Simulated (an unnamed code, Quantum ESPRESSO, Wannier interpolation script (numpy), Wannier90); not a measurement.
# 1T WSeTe monolayer: intrinsic spin Hall effect, part 2 of 2

Aim: the intrinsic spin Hall conductivity of 1T WSeTe monolayer and its change with filling.

unnamed code; PBE, plane waves, spinors with spin–orbit coupling; Wannier interpolation.

So far. Step 5 (Topological invariants): The Z₂ index is 0: no edge states are protected by time reversal. But these bands overlap the next ones in energy by 0.08 eV, so the system conducts: the index belongs to the lowest 46 bands, and no quantised response follows. Step 6 (Wannier functions): The run wrote the overlaps, projections and energies for the next step.

### 7. Sums over the zone

Level of this step: Wannier interpolation of PBE plane-wave DFT on spinors with spin-orbit coupling, norm-conserving fully relativistic potentials; rigid bands, intrinsic parts (Wannier interpolation script (numpy)).

Now the model is summed over the zone. Several meshes show the convergence; the finer ones use the symmetry of the state to skip equivalent points.

A script picks the subspace from the projections, lowers the spread by a short descent, and takes spin and orbital operators from the orthonormalised projections. Pairs of states closer than 0.02 eV are damped in the spin and orbital sums (the key broadening serves the optics alone). Meshes are rounded to multiples of the Wannier mesh, and the results are averaged over the point group, which imposes its zeros and equalities. The tops of the windows are set anew from the energies on the Wannier mesh. The cell holds 16.4 Å along the normal, vacuum included. Logs give S/cm of that cell; tables and results give the sheet's conductance, and components with a current or field along the normal have no meaning.

Contents of berry.in:

```
seed = w
model = projections
fermi_energy = 3.35703
temperature = 100
threads = 4
electrons = 18
meshes = 55 55 1  120 120 1  180 180 1
reduce_mesh = true
outer_window = -11.63 13.20
frozen_window = -11.63 6.36
subspace_iterations = 15
spread_steps = 150
start = atomic
broadening = 0.1
plane = -0.5 -0.5 -0.0  1 0 0  0 1 0
plane_points = 61
node_window = 0.2
node_mesh = 14
bands_file = bands.tsv
path = 0 0 0  0.5 0 -0  0.33333333 0.33333333 -0  0 0 0
check_window = 1.5
```

Command:

```bash
python berry.py berry.in
```

The program printed:

```text
Wannier interpolation of Berry-phase quantities

 bands 76, functions 28, k-points 25 (5 5 1), neighbours 8
 states in the outer window: 44 to 47; frozen: 22 to 24
 subspace: Omega_I = 43.1688 A^2 after 15 iterations; least singular value of the projections 3.60e-01; spread descent 150 steps; share on the trial orbitals 0.9789
 total spread 52.0426 A^2
   n      centre (A)                     spread (A^2)
   1   -0.0003   -0.0098    7.6612     3.2272
   2   -0.0008   -0.0098    7.6612     3.2287
   3   -0.0001   -0.1536    8.2736     1.9963
   4    0.0001   -0.1536    8.2735     1.9966
   5   -0.0001   -0.0092    8.2039     1.8592
   6    0.0012   -0.0092    8.2039     1.8593
[...]
sums are averaged over 12 operations of the point group (6 with time reversal)
 Fermi level of the model for 18 electrons at 100 K: 3.3283 eV (-29 meV from the typed one)

 bands on the path within 1.5 eV of the Fermi level: miss against the run's own, r.m.s. 39.8 meV, largest 156 meV (605 levels)
 model ready after 3 s

 anomalous Hall conductivity at the Fermi level (S/cm)
   mesh            T = 0: yz          zx          xy    |  T: yz          zx          xy       seconds   points summed
   55   55    1          0.0         0.0         0.0  |         0.0         0.0         0.0       1.0      3025
  120  120    1          0.0         0.0         0.0  |         0.0         0.0         0.0       0.6      1525
  180  180    1          0.0         0.0         0.0  |         0.0         0.0         0.0       1.1      3175
 mesh 55 55 1: spin Hall z:xy x:yz y:zx     -41.4      -1.1       1.8; orbital     486.7     146.6     533.5; Nernst   0.000   0.000   0.000
 mesh 120 120 1: spin Hall z:xy x:yz y:zx     -54.6      -1.1       0.6; orbital     478.7     146.9     543.0; Nernst   0.000   0.000   0.000
 mesh 180 180 1: spin Hall z:xy x:yz y:zx     -55.6      -1.1       0.6; orbital     479.5     146.9     542.9; Nernst   0.000   0.000   0.000
 largest part removed by the averaging on the shifted mesh 55 55 1 (noise of model and mesh): ahc 2, shc 4, ohc 16

 at the Fermi level, T = 100 K: states below 18.000, density of states 1.021 /eV a cell
[...]
plasma energies xx yy zz (eV):    0.901    0.901    0.000
[...]
spin Hall conductivity ((hbar/e) S/cm); rows current, columns field
   x         2.4        0.0        0.0
             0.0       -2.4       -1.1
             0.0       -0.6        0.0
   y         0.0       -2.4        1.1
            -2.4        0.0        0.0
             0.6        0.0        0.0
   z         0.0      -55.6        0.0
            55.6        0.0        0.0
             0.0        0.0        0.0
 orbital (atom-centred) Hall conductivity ((hbar/e) S/cm); rows current, columns field
   x        49.4        0.0        0.0
             0.0      -49.4      146.9
             0.0     -542.9        0.0
   y         0.0      -49.4     -146.9
           -49.4        0.0        0.0
           542.9        0.0        0.0
   z         0.0      479.5        0.0
          -479.5        0.0        0.0
             0.0        0.0        0.0
 Berry curvature dipole D_ab:   0.0000   0.0087   0.0000  -0.0087   0.0000   0.0000   0.0000   0.0000   0.0000

[...]
curvature map on 61 x 61 points: largest |Omega| x y z (A^2)        6.0        5.7      504.7

 touching points of neighbouring bands within 0.2 eV: 0 found (0 s; the search isn't exhaustive)
    k (fractional)              lower band  E-EF (eV)  Chern number

 done after 7 s
```

Wall time 7.8 s (4 threads of Intel Xeon Platinum 8375C at 2.90GHz (Ice Lake), shared host); peak memory 0.15 GiB; 16 s of CPU time.

Counting electrons on the dense mesh moves the Fermi energy by -29 meV from the typed one; the mesh and smearing of the self-consistent run and the miss of the model all enter. All sums of the script use the moved value.

The model follows the run's bands within 1.5 eV of the Fermi energy to 40 meV r.m.s. and 156 meV at worst, inside the 50 and 400 meV that were set as limits.

Wannier model against the run's bands. The electronic bands at the labelled points (eV, zero at the Fermi level of the self-consistent run; # counts the bands kept):

| point | #11 | #12 | #13 | #14 | #15 | #16 | #17 | #18 |
| --- | --- | --- | --- | --- | --- | --- | --- | --- |
| Γ | -0.62 | -0.62 | -0.56 | -0.56 | 0.59 | 0.59 | 1.16 | 1.16 |
| 0.53 of the way | -1.61 | -1.53 | -1.26 | -1.23 | 0.40 | 0.53 | 1.19 | 1.23 |
| M | -2.00 | -2.00 | -1.02 | -1.01 | 1.09 | 1.11 | 1.39 | 1.40 |
| 0.47 of the way | -2.90 | -2.88 | -0.79 | -0.75 | 0.87 | 1.06 | 1.25 | 1.48 |
| K | -3.67 | -3.61 | -0.06 | 0.04 | 0.40 | 0.63 | 0.95 | 1.01 |
| 0.47 of the way | -2.30 | -2.18 | -0.85 | -0.65 | -0.03 | 0.30 | 1.25 | 1.41 |
| Γ | -0.62 | -0.62 | -0.56 | -0.56 | 0.59 | 0.59 | 1.16 | 1.16 |

The same for DFT:

```
point    #11    #12    #13    #14   #15   #16   #17   #18
    Γ  -0.62  -0.62  -0.56  -0.56  0.59  0.59  1.16  1.16
    M  -2.01  -2.01  -1.05  -1.05  1.20  1.20  1.55  1.55
    K  -3.57  -3.52  -0.07   0.02  0.31  0.54  0.83  0.88
    Γ  -0.62  -0.62  -0.56  -0.56  0.59  0.59  1.16  1.16
```

On the meshes from coarse to fine the spin Hall component z:xy at 100 K reads -0.175, -0.230 and -0.235 (hbar/e) e²/h. The last step changes it by about 2 %.

T = 100 K, mesh [180, 180, 1]. The spin Hall conductivity, z:xy by shift of the Fermi energy, zero at the neutral filling:

| shift of the Fermi energy (eV) | spin Hall conductivity, z:xy ((hbar/e) e²/h) |
| --- | --- |
| -1.50 | -1.60 |
| -1.35 | -1.91 |
| -1.20 | -2.13 |
| -1.05 | -0.606 |
| -0.95 | -0.469 |
| -0.80 | -0.679 |
| -0.65 | -0.563 |
| -0.50 | -0.586 |
| -0.35 | -0.636 |
| -0.20 | -0.569 |
| -0.05 | 0.216 |
| 0.00 | -0.235 |
| 0.05 | -0.794 |
| 0.20 | -0.455 |
| 0.35 | -0.274 |
| 0.50 | 0.197 |
| 0.65 | 0.06 |
| 0.80 | 0.519 |
| 0.95 | 0.415 |
| 1.05 | 0.504 |
| 1.20 | 1.38 |
| 1.35 | -0.133 |
| 1.50 | 0.343 |

Sign(Ω) log10(1 + |Ω|/Å²), Ω along z of the filled states over k along [1.0, 0.0, 0.0] and k along [0.0, 1.0, 0.0].

Values, 12 rows by 16 columns, each cell a mean:
```
-0.06 -0.29 -0.56 -1.17 -1.52 -0.84 -0.44 -0.13  0.19  0.30  0.32  1.06  1.57  0.47  0.25  0.15
 0.30  0.08 -0.28 -0.79 -1.16 -1.19 -0.77 -0.20  0.29  0.45  0.33  0.36  0.37  0.11  0.21  0.29
 1.11  0.86  0.48 -0.09 -0.78 -1.16 -0.95 -0.38  0.33  0.74  0.95  1.29  0.99 -0.41  1.08  1.33
 1.46  1.27  1.09  0.80  0.17 -0.45 -0.49 -0.41  0.35  0.92  1.23  1.42  1.39  0.56  0.37  1.07
 0.55  0.95  1.09  1.06  0.65  0.04  0.22  0.19 -0.07  0.56  1.06  1.14  0.93  0.54  0.26  0.29
 0.12  0.23  0.39  0.50  0.48 -0.03 -0.33  0.02 -0.21 -0.21  0.32  0.48  0.37  0.29  0.24  0.15
-0.14 -0.23 -0.29 -0.38 -0.47 -0.32  0.25  0.24 -0.03  0.33  0.02 -0.50 -0.52 -0.41 -0.23 -0.12
-0.30 -0.24 -0.53 -0.92 -1.12 -1.09 -0.55  0.09 -0.23 -0.26 -0.02 -0.64 -1.06 -1.09 -0.95 -0.57
-1.05 -0.30 -0.51 -1.38 -1.46 -1.24 -0.93 -0.35  0.39  0.46  0.45 -0.17 -0.79 -1.09 -1.28 -1.48
-1.34 -1.08  0.39 -0.97 -1.29 -0.97 -0.76 -0.34  0.38  0.96  1.17  0.77  0.10 -0.47 -0.85 -1.08
-0.29 -0.28 -0.13 -0.37 -0.36 -0.33 -0.46 -0.29  0.20  0.78  1.16  1.16  0.78  0.28 -0.07 -0.28
-0.16 -0.27 -0.50 -1.59 -1.04 -0.31 -0.30 -0.20  0.12  0.44  0.85  1.55  1.16  0.56  0.29  0.05
```
Columns: k along [1.0, 0.0, 0.0] from -0.5 to 0.5; rows upwards: k along [0.0, 1.0, 0.0] from -0.5 to 0.5.

### 8. By hand

The log gives -55.6 (ħ/e) × S/cm for a cell 16.35 Å high. A sheet's conductance is that value times the height: -55.6 S/cm × 16.35×10⁻⁸ cm = -0.909×10⁻⁵ S. One quantum is e²/h = 3.874×10⁻⁵ S, so the sheet carries -0.235 (ħ/e) × e²/h, whatever the vacuum.

### 9. Outcome

```
spin Hall conductivity z:xy (spin:current,field) at 100 K : -0.235 (hbar/e) e²/h
Wannier functions                                         : 28, miss along the path 40 meV r.m.s. near the Fermi energy
direct gap above the lowest 46 bands                      : open
Z₂ index of the sheet                                     : 0
```

**Reading.** The spin Hall conductivity z:xy is -0.235 (hbar/e) e²/h. Within ±1.0 eV this spin Hall component is largest in size, about -0.98, with the Fermi energy shifted by 0.10 eV, and it changes sign in that range; away from zero shift the mesh wasn't checked. The Z₂ index is 0: no edge states are protected by time reversal. But these bands overlap the next ones in energy by 0.08 eV, so the system conducts: the index belongs to the lowest 46 bands, and no quantised response follows. The curvature is concentrated in small spots (up to 505 Å² on the map), which is why the sums need dense meshes. Only the intrinsic part is computed; wherever there are carriers, scattering adds side-jump and skew parts of either sign.

[Logs and program files are shortened in this print: banners, set-up blocks, solver, clock and traceback lines can be left out without a mark of their own.]

[Logs are printed without paths, hosts, clocks, repeated set-up lines and the standing remarks that a program may print on its own settings, such as how far it seeks lower states.]

[Hosts, paths, dates, database ids (printed as entryN), source tags and the programs' standing remarks are cut or masked in the printed files.]

[Where a cell is said to come from a database of computed structures, the database is the Materials Project.]

[Lattice constants of own cells that a recipe calls measured were typed without a cited source.]

[This study's Quantum ESPRESSO runs used version 7.5.]
